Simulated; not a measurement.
# I(V) of W(100) / 1 layer NaF / W(100), part 2 of 2

Wanted: I(V), the biased transmission and the potential profile of W(100) / 1 layer NaF / W(100).

unnamed code; plane-wave DFT, PBE+D3(BJ), PAW files; relaxation of a short slab with its lowest layers held; PAW set soft_1 (the session's first sound run).

So far. Step 2 (Relaxing the junction's middle): One spacing between layers goes from 2.90 Å at the start to 2.14 Å. The largest force component on a free atom ends at 0.026 eV/Å, under the tolerance of 0.03, after 10 steps.

### 3. Current against voltage

Bulk layers are now laid under and over the relaxed middle, so that the leads repeat exactly. The density is solved on a 6×6 mesh with one point along the slab's normal, since vacuum closes the cell; the transmission takes a finer 18×18 mesh, because tunnelling weighs small parts of the zone. The current is taken at 300 K, and the energy step of 0.036 eV resolves that Fermi function; the density is filled with the wider smearing of 0.1 eV, which the coarser mesh needs. The outer part of each lead acts as a reservoir.

This step: plane-wave DFT, PBE, PAW files; density and current solved under bias between two reservoirs (Landauer), middle relaxed in a short slab, bulk layers laid on; PAW set soft_1.

System of this step: W(100) / 1 layer NaF / W(100). The cell holds 31 atoms: 29 W, 1 F and 1 Na. Cell: a = 3.165 Å, b = 3.165 Å, c = 61.713 Å, α = 90.0°, β = 90.0°, γ = 90.0°. It derives from NaF and W. Regions: left lead, 15 atoms (15 W); barrier, 2 atoms (1 F and 1 Na); right lead, 14 atoms (14 W). Vacuum lies along c.

Input file input.yaml:

```yaml
crystal:
  lattice:
    - [3.1648, 0.0, 0.0]
    - [0.0, 3.1648, 0.0]
    - [0.0, 0.0, 61.7129344987]
  atoms:
    - { symbol: W, position: [0.0, 0.0, 0.1134284094] }
    - { symbol: W, position: [0.5, 0.5, 0.1390697116] }
    - { symbol: W, position: [0.0, 0.0, 0.1647110137] }
    - { symbol: W, position: [0.5, 0.5, 0.1903523159] }
    - { symbol: W, position: [0.0, 0.0, 0.215993618] }
    - { symbol: W, position: [0.5, 0.5, 0.2416349202] }
    - { symbol: W, position: [0.0, 0.0, 0.2672762223] }
    - { symbol: W, position: [0.5, 0.5, 0.2929175245] }
    - { symbol: W, position: [0.0, 0.0, 0.3185588266] }
    - { symbol: W, position: [0.5, 0.5, 0.3442001288] }
    - { symbol: W, position: [0.0, 0.0, 0.3698414309] }
    - { symbol: W, position: [0.5, 0.5, 0.395482733] }
    - { symbol: W, position: [0.0, 0.0, 0.4211240352] }
    - { symbol: W, position: [0.5, 0.5, 0.4479172668] }
    - { symbol: W, position: [0.0, 0.0, 0.4704979806] }
    - { symbol: F, position: [0.0, 0.0, 0.5219950326] }
    - { symbol: Na, position: [0.5, 0.5, 0.5129561213] }
    - { symbol: W, position: [0.0, 0.0, 0.5566265727] }
    - { symbol: W, position: [0.5, 0.5, 0.5788759648] }
    - { symbol: W, position: [0.0, 0.0, 0.604517267] }
    - { symbol: W, position: [0.5, 0.5, 0.6301585691] }
    - { symbol: W, position: [0.0, 0.0, 0.6557998712] }
    - { symbol: W, position: [0.5, 0.5, 0.6814411734] }
    - { symbol: W, position: [0.0, 0.0, 0.7070824755] }
    - { symbol: W, position: [0.5, 0.5, 0.7327237777] }
    - { symbol: W, position: [0.0, 0.0, 0.7583650798] }
    - { symbol: W, position: [0.5, 0.5, 0.784006382] }
    - { symbol: W, position: [0.0, 0.0, 0.8096476841] }
    - { symbol: W, position: [0.5, 0.5, 0.8352889863] }
    - { symbol: W, position: [0.0, 0.0, 0.8609302884] }
    - { symbol: W, position: [0.5, 0.5, 0.8865715906] }
kpoints:
  mp_grid: { grid: [6, 6, 1] }
hamiltonian:
  xc: pbe
  pseudopotentials: { kind: paw, paw: { folder: soft_1 } }
scf:
  occupations: { method: fermi_dirac, width: 0.1 }
  max_iter: 80
output:
  current_voltage:
    leads: [[5, 7], [24, 26]]
    bias: [0.25, 0.5, 1.0]
    kmesh: [18, 18]
    de: 0.036
    electrode_ends: [14, 17]
  write_potential: true
  write_density: true
  volumetric_format: npy
  elf: true
```

On the command line:

```
$ dft run input.yaml --threads 4 --pin off --max-ram 15360MiB --backend cpu --events-out ev --progress --plain --runs-dir out
```

Numbers of over 12 decimals in the logs are rounded to 6 here.

What it wrote:

```text
[...]
Crystal: 31 atoms, lattice volume = 618.114 Å³
Basis set: ecut = 420 eV, 12175 PW (Γ)
Bands: 254, of which v1, the nominal top of the filled ones, is band 211 counted from 1 (210 counted from 0)
Symmetry: 8 space group operations
[...]
k-points: 10 of 36
[...]
SCF iter   1: F=—  HF=-303490.670849 eV  |F-HF|=—  |Δ(HF+E_count)|=         —  Δρ=6.37e-2  dr2=3.87e2  ethr=3.10e-3  ⟨swp⟩=7.6  Hψ=10051  notcnv=0
[...]
SCF iter  13: F=-303479.568796 eV  HF=-303479.568796 eV  |F-HF|=1.46e-9  |Δ(HF+E_count)|=   8.50e-9  Δρ=7.55e-7  dr2=6.19e-9  ethr=2.37e-11  ⟨swp⟩=12.3  Hψ=7066  notcnv=0
SCF 1 converged in 13 iterations: F = -303479.568796 eV  dr2 = 6.19e-9
[...]
bias +0 V, iteration  1: dr2 2.42e-2 eV, mean Fermi level 16.0389 eV
bias +0 V, iteration  2: dr2 2.85e-3 eV, mean Fermi level 16.0417 eV
bias +0 V, iteration  3: dr2 5.45e-4 eV, mean Fermi level 16.0412 eV
bias +0 V, iteration  4: dr2 4.73e-5 eV, mean Fermi level 16.0415 eV
bias +0 V, iteration  5: dr2 3.31e-6 eV, mean Fermi level 16.0418 eV
bias +0 V, iteration  6: dr2 2.78e-7 eV, mean Fermi level 16.0418 eV
bias +0 V, iteration  7: dr2 5.58e-8 eV, mean Fermi level 16.0419 eV
bias +0.25 V, iteration  1: dr2 7.25e1 eV, mean Fermi level 16.0371 eV
bias +0.25 V, iteration  2: dr2 5.96e0 eV, mean Fermi level 16.0354 eV
bias +0.25 V, iteration  3: dr2 7.59e-1 eV, mean Fermi level 16.0369 eV
bias +0.25 V, iteration  4: dr2 1.37e-2 eV, mean Fermi level 16.0366 eV
bias +0.25 V, iteration  5: dr2 7.17e-4 eV, mean Fermi level 16.0366 eV
bias +0.25 V, iteration  6: dr2 2.26e-5 eV, mean Fermi level 16.0365 eV
bias +0.25 V, iteration  7: dr2 1.42e-5 eV, mean Fermi level 16.0364 eV
bias +0.25 V, iteration  8: dr2 6.70e-6 eV, mean Fermi level 16.0364 eV
bias +0.25 V, iteration  9: dr2 1.82e-6 eV, mean Fermi level 16.0364 eV
bias +0.25 V, iteration 10: dr2 2.00e-8 eV, mean Fermi level 16.0364 eV
bias +0.5 V, iteration  1: dr2 5.44e-1 eV, mean Fermi level 16.0338 eV
bias +0.5 V, iteration  2: dr2 4.16e-1 eV, mean Fermi level 16.0315 eV
bias +0.5 V, iteration  3: dr2 2.99e-1 eV, mean Fermi level 16.0304 eV
bias +0.5 V, iteration  4: dr2 1.42e-1 eV, mean Fermi level 16.0312 eV
bias +0.5 V, iteration  5: dr2 2.49e-1 eV, mean Fermi level 16.0321 eV
bias +0.5 V, iteration  6: dr2 1.34e-2 eV, mean Fermi level 16.0316 eV
bias +0.5 V, iteration  7: dr2 8.07e-2 eV, mean Fermi level 16.0315 eV
bias +0.5 V, iteration  8: dr2 4.78e-2 eV, mean Fermi level 16.0316 eV
bias +0.5 V, iteration  9: dr2 1.62e-2 eV, mean Fermi level 16.0317 eV
bias +0.5 V, iteration 10: dr2 5.78e-5 eV, mean Fermi level 16.0319 eV
bias +0.5 V, iteration 11: dr2 2.45e-5 eV, mean Fermi level 16.0319 eV
bias +0.5 V, iteration 12: dr2 1.09e-5 eV, mean Fermi level 16.0318 eV
bias +0.5 V, iteration 13: dr2 1.46e-6 eV, mean Fermi level 16.0319 eV
bias +0.5 V, iteration 14: dr2 9.93e-8 eV, mean Fermi level 16.0319 eV
bias +1 V, iteration  1: dr2 1.60e0 eV, mean Fermi level 16.0235 eV
bias +1 V, iteration  2: dr2 1.17e-1 eV, mean Fermi level 16.0208 eV
bias +1 V, iteration  3: dr2 1.45e-2 eV, mean Fermi level 16.0229 eV
bias +1 V, iteration  4: dr2 7.72e-4 eV, mean Fermi level 16.0231 eV
bias +1 V, iteration  5: dr2 2.37e-4 eV, mean Fermi level 16.0232 eV
bias +1 V, iteration  6: dr2 2.11e-5 eV, mean Fermi level 16.0233 eV
bias +1 V, iteration  7: dr2 7.80e-6 eV, mean Fermi level 16.0233 eV
bias +1 V, iteration  8: dr2 1.88e-6 eV, mean Fermi level 16.0233 eV
bias +1 V, iteration  9: dr2 9.05e-8 eV, mean Fermi level 16.0233 eV
transmission: 190 of 1870 steps passed
transmission: 374 of 1870 steps passed
[...]
transmission: 1925 of 1925 steps passed
[...]
SCF converged after 13 iterations
Free energy (F): -303479.568796 eV
[...]
Internal energy: -303478.901596 eV  (E = F + TS)
E sigma→0 (E₀):  -303479.235196 eV
Entropy (-TS):   -0.667201 eV (-21.523 meV/atom)
Fermi energy:    16.041622 eV
[...]
--- Band table (eV; the first three rows and the last of 10) ---
  k-point 0: bands = [... 207 lower, 15.5758, 15.6244, 15.6244, 15.7486, 15.7503, 15.8102, 15.8102, 15.8533, ... 39 higher]
  k-point 1: bands = [... 207 lower, 15.8548, 16.0908, 16.1494, 16.1652, 16.1667, 16.2646, 16.3258, 16.3344, ... 39 higher]
  k-point 2: bands = [... 207 lower, 15.5479, 15.6970, 15.8459, 15.9373, 16.0143, 16.1014, 16.2020, 16.2390, ... 39 higher]
  k-point 9: bands = [... 207 lower, 17.7678, 17.7678, 17.9070, 17.9455, 17.9459, 18.1808, 18.1808, 18.1817, ... 39 higher]
--- Current–voltage curve ---
  leads      : [5, 7] from 7.00 to 25.99 and [24, 26] from 35.72 to 54.71 Å, reservoirs outside 19.08 and 42.63
  electrodes : end at 29.04 and 34.35 Å
  density    : 375 bands, filled at a thermal energy of 1.000e-1 eV; current at 300 K
  bias (V)   current (A)   every other point   every other energy   edges, levels   drop (V)   electrons moved   misfit (meV)   iterations
        +0      0.0000e0            0.0000e0             0.0000e0        0.0000e0     +0.000            0.00e0          112.7   7
     +0.25     4.4328e-7           5.6255e-7            4.5030e-7       2.1927e-9     +0.240          -5.65e-5          118.1   10
      +0.5     8.1400e-7           9.0003e-7            8.2884e-7       1.2033e-8     +0.481           6.24e-3          113.9   14
        +1     2.0200e-6           1.5155e-6            2.0317e-6       9.3567e-8     +0.978           1.63e-2          105.4   9
  At 0 V the conductance is 1.8042e-6 S, 1.8014e13 S/m².
```

Wall time 26 min (4 threads of Arm Neoverse V1, shared host); peak memory 5.7 GiB.

Numbers from this step:

```
free energy                               : -303479.5688 eV
energy at zero smearing                   : -303479.2352 eV
Fermi energy                              : 16.04 eV
conductance at 0 V                        : 1.80e13 S/m²
conductance at 0 V per cell               : 0.02329 G₀
current at 0.25 V                         : 4.43e-7 A
voltage drop at 0.25 V                    : 0.2399 V
current at 0.5 V                          : 8.14e-7 A
voltage drop at 0.5 V                     : 0.4809 V
current at 1 V                            : 2.02e-6 A
voltage drop at 1 V                       : 0.9779 V
cell area                                 : 10.02 Å²
I/V at the lowest positive bias, per cell : 0.02288 G₀
```

Cell area 10.016 Å². Table of current through one cell, I by bias:

```tsv
bias (V)	current through one cell, I (μA)
0.000	0
0.250	0.443
0.500	0.814
1.000	2.02
```

Curves for up to five of the biases; the window between the two Fermi levels is ±V/2. Table of transmission per spin, zone mean by energy, zero at the mean Fermi level; read off at these points:

```tsv
energy (eV)	0 V	0.25 V	0.5 V	1 V
-0.792	-	-	-	0.0123
-0.720	-	-	-	0.0135
-0.648	-	-	-	0.0137
-0.540	-	-	0.0287	0.0227
-0.468	-	-	0.0411	0.0250
-0.396	-	0.0194	0.0359	0.0349
-0.324	-	0.0207	0.0359	0.0400
-0.252	0.0171	0.0225	0.0491	0.03
-0.144	0.0209	0.0203	0.0180	0.0456
-0.072	0.0223	0.0217	0.0150	0.0209
-0.036	0.0247	0.0200	0.0147	0.0179
0.000	0.0206	0.0197	0.0176	0.0182
0.072	0.0229	0.0219	0.0219	0.0179
0.144	0.0264	0.0248	0.0203	0.0120
0.216	0.0312	0.0288	0.0236	0.00879
0.252	0.0292	0.0304	0.0260	0.0111
0.324	-	0.0384	0.0349	0.0246
0.396	-	0.0267	0.0483	0.0286
0.468	-	-	0.0503	0.0315
0.540	-	-	0.0358	0.0387
0.648	-	-	-	0.0599
0.720	-	-	-	0.0623
0.792	-	-	-	0.0590
```

The open channels of the leads at 0 V, zone mean by energy, zero at the Fermi level:

```tsv
energy (eV)	channels left	channels right
-0.288	1.10	1.10
-0.252	1.08	1.08
-0.216	1.08	1.08
-0.180	1.13	1.10
-0.144	1.23	1.20
-0.108	1.23	1.23
-0.072	1.27	1.27
-0.036	1.24	1.22
0.000	1.28	1.28
0.036	1.27	1.27
0.072	1.35	1.30
0.108	1.40	1.40
0.144	1.45	1.45
0.180	1.43	1.44
0.216	1.49	1.49
0.252	1.54	1.54
0.288	1.54	1.54
```

Table of Hartree potential energy less that at 0 V, planar mean by z:

```tsv
z (Å)	0.25 V (eV)	0.5 V (eV)	1 V (eV)
2.5	0.0594	0.120	0.242
5.0	0.115	0.231	0.465
7.5	0.119	0.240	0.481
10.0	0.120	0.240	0.482
12.5	0.119	0.239	0.480
15.0	0.119	0.238	0.479
17.5	0.118	0.235	0.477
20.0	0.117	0.229	0.476
22.5	0.115	0.221	0.474
25.0	0.106	0.222	0.471
27.5	0.0786	0.212	0.460
30.0	0.0247	0.210	0.476
32.5	0.00369	-0.0420	-0.189
35.0	-0.0936	-0.240	-0.518
37.5	-0.112	-0.247	-0.512
40.0	-0.119	-0.250	-0.508
42.5	-0.122	-0.248	-0.500
45.0	-0.125	-0.250	-0.501
47.5	-0.127	-0.255	-0.511
50.0	-0.129	-0.259	-0.516
52.5	-0.131	-0.261	-0.520
55.0	-0.130	-0.260	-0.520
57.5	-0.107	-0.216	-0.436
60.0	-0.0465	-0.0931	-0.188
```

ELF in the ca plane at fractional y = 0.000, with atoms of W and F within 0.2 Å of it. It is the smooth field of the valence electrons, not physical close to the nuclei.

Values, 5 rows by 16 columns, each cell a mean:
```
0.33 0.39 0.56 0.33 0.40 0.57 0.23 0.30 0.75 0.37 0.57 0.41 0.36 0.56 0.39 0.33
0.45 0.36 0.27 0.40 0.38 0.27 0.28 0.12 0.37 0.15 0.28 0.38 0.42 0.26 0.36 0.45
0.44 0.45 0.35 0.41 0.45 0.34 0.40 0.08 0.05 0.14 0.34 0.44 0.42 0.35 0.45 0.44
0.43 0.35 0.36 0.37 0.37 0.38 0.23 0.16 0.58 0.20 0.38 0.37 0.40 0.36 0.35 0.43
0.29 0.40 0.48 0.32 0.41 0.48 0.25 0.34 0.71 0.42 0.49 0.41 0.34 0.48 0.40 0.29
```
Columns run along c (16.0 Å, from fractional 0.39 to 0.65 of the cell), rows up along a (3.2 Å). Atoms in or near the plane, at fractional coordinates: W at (0.42, 0.00), W at (0.47, 0.00), F at (0.52, 0.00), W at (0.56, 0.00), W at (0.60, 0.00).

Valence density in the ca plane at fractional y = 0.000, with atoms of W and F within 0.2 Å of it. It is the smooth field of the valence electrons, not physical close to the nuclei.

Ten even steps from '0' (0 e/Å³) to '9' (12 e/Å³), each cell a mean:
```
24420000134410000244200000364001443100013431
01110000012100000111000000010000121000001210
00000000000000000000000000000000000000000000
00000000000000000000000000000000000000000000
00000000000000000000000000000000000000000000
00000000000000000000000000000000000000000000
13310000023310000133100000131001332000012320
34430000144420000344300000495102444100014441
```
Columns run along c (16.0 Å, from fractional 0.36 to 0.62 of the cell), rows up along a (3.2 Å). Atoms in or near the plane, at fractional coordinates: W at (0.37, 0.00), W at (0.42, 0.00), W at (0.47, 0.00), F at (0.52, 0.00), W at (0.56, 0.00), W at (0.60, 0.00).

Electrostatic potential energy in the ca plane at fractional y = 0.000, with atoms of W and F within 0.2 Å of it. With pseudopotentials it is smooth inside the atoms' cores, unlike the true potential.

Ten even steps from '0' (-30 eV) to '9' (18 eV), each cell a mean:
```
10005898300027985100158999302772000389720003
41147999631258997412479999878985213699862136
87789999987789999877899999999998778999987789
99999999999999999999999999999999999999999999
98899999998999999999999999999999989999999899
74468999864579998645789999999997546899975458
20026998510038996200269999534873001589840014
00004898300016984000058998100661000279720002
```
Columns run along c (16.0 Å, from fractional 0.36 to 0.62 of the cell; values clipped at the 3rd and 97th percentile), rows up along a (3.2 Å). Atoms in or near the plane, at fractional coordinates: W at (0.37, 0.00), W at (0.42, 0.00), W at (0.47, 0.00), F at (0.52, 0.00), W at (0.56, 0.00), W at (0.60, 0.00).

The biased cycles converged, and the potential of a lead differs from one period to the next by at most 118 meV, more than the few hundredths of an eV wanted.

By hand: at 1 V the transmission averages 0.0263 per spin between −V/2 and V/2, so I ≈ G0 T V = 7.748×10⁻⁵ S × 0.0263 × 1 V = 2.0e-6 A, against 2.0e-6 A from the program's sum.

### 4. Differences of the sweep

This step: plane-wave DFT, PBE, PAW files; density and current solved under bias between two reservoirs (Landauer), differences of the sweep; PAW set soft_1.

dI/dV by differences against bias:

```tsv
bias (V)	dI/dV by differences (G0 a cell)
0.125	0.0229
0.375	0.0191
0.750	0.0311
```

### 5. Results

| Quantity | Value |
| --- | --- |
| conductance at 0 V | 1.8e13 S/m² |
| current density at 0.25 V | 4.43e12 A/m² |
| current density at 0.5 V | 8.13e12 A/m² |
| current density at 1 V | 2.02e13 A/m² |
| voltage drop at 1 V | 0.978 V |

The junction passes 2.0e13 A/m² at 1 V and has a conductance of 1.8e13 S/m² at 0 V. With 0.023 G0 per surface cell the junction is in the tunnelling regime. 97.8 % of the bias falls between the cuts in the two leads at 1 V, the rest at the reservoirs. I/V changes by a factor of 1.1 from 0.25 to 1 V: the curve is uneven, with I/V off by more between them. The leads' potential fails to repeat by up to 118 meV, more than the few hundredths of an eV wanted. On every other k-point the current differs by up to 27 % (at 0.25 V), so the mesh isn't converged. A semilocal functional makes the barrier's gap too small, which is expected to leave the current too high. Spin-orbit coupling is left out, which matters for W. The NaF is strained by -3.4 % in plane.

[Logs are printed without paths, hosts, clocks, repeated set-up lines and the standing remarks that a program may print on its own settings, such as how far it seeks lower states.]

[Hosts, paths, dates, database ids (printed as entryN), source tags and the programs' standing remarks are cut or masked in the printed files.]
